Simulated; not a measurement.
# LiCl in SrO: predicting the transmission of holes through a thicker layer

**Method.** Plane waves with PAW datasets, LDA. A layer of LiCl (rock salt 001) is set into SrO (rock salt 001), which serves as both leads, on a net of side 3.642 Å (strains of −0.9 and 0.0 % against typed lattice constants near PBE's; against this functional's own they differ, even in sign), with spacings from relaxations of each crystal; the joins are as laid, not relaxed. T is the transmission of one spin for holes 0.15 eV into the lead's valence band (from the first grid energy with a channel), at the zone centre across the current, summed over the channels open there; d is the cell's length less the lead's stretch. The valence offset, layer less lead, is −2.51 eV between the band edges, whatever their valley.

What is known so far:

| stack (planes) | d (Å) | T |
| --- | --- | --- |
| SrO 7 / LiCl 2 | 4.90 | 0.0187 |
| SrO 7 / LiCl 3 | 7.33 | 1.47e−3 |
| SrO 7 / LiCl 5 | 12.19 | 9.27e−6 |

Q: A further stack, SrO 7 / LiCl 6, has d = 14.62 Å. Fit T ∝ exp(−βd) to the rows shown and predict its T.

**Worked fit.** Take y = ln T: −3.98, −6.52 and −11.59. The means are d = 8.14 Å and y = −7.36; Σ(Δd Δy) = −28.76 and Σ(Δd)² = 27.56, so the slope is −1.044 Å⁻¹ (β = 1.044 Å⁻¹). At d = 14.62 Å, y = −7.36 − 1.044 × 6.48 = −14.13, or T = 7.33e−7.

Check: The run gave T = 7.35e−7. The prediction is 0.998 times that, a miss under 10 %.

**Limits.** The energy is tied to a grid of 0.08 eV, and to each cell's own Fermi level, so its depth in the band drifts by up to a step between stacks, which bends ln T. Semilocal functionals make gaps too small, often by an eV or more, which enters masses, offsets and β. No spin-orbit coupling. Series are chosen for lead steps under 40 meV (30 for wells), a barrier that blocks and a steady trend in the rows shown; the data set holds 236 series of this kind, and not all pass.

Wall times in the study that this comes from, which may hold more runs than are used here (LDA), all on 4 threads of Arm Neoverse V1, shared host:

| run | formula | atoms | k-mesh | cutoff | runs | wall time |
| --- | --- | --- | --- | --- | --- | --- |
| cell relaxation | LiCl | 4 | 6×6×6 | 420 eV | 1 | 2.4 s |
| SCF and bands | LiCl | 4 | 8×8×6 | 420 eV | 1 | 1.9 s |
| cell relaxation | SrO | 4 | 6×6×6 | 420 eV | 1 | 4.8 s |
| SCF and bands | SrO | 4 | 8×8×6 | 420 eV | 1 | 2.9 s |
| SCF and transmission | Sr7Li2Cl2O7 | 18 | 8×8×1 | 420 eV | 1 | 15 s |
| SCF and transmission | Sr7Li3Cl3O7 | 20 | 8×8×1 | 420 eV | 1 | 14 s |
| SCF and transmission | Sr7Li5Cl5O7 | 24 | 8×8×1 | 420 eV | 1 | 19 s |
| SCF, transmission and DOS | Sr7Li6Cl6O7 | 26 | 8×8×1 | 420 eV | 2 | 27 to 31 s each |
| align-bands (post-processing) | Sr7Li6Cl6O7 | 26 | – | – | 1 | 0.09 s |
| relaxation of atoms | Sr7Li6Cl6O7 | 26 | 8×8×1 | 420 eV | 1 | 76 s |
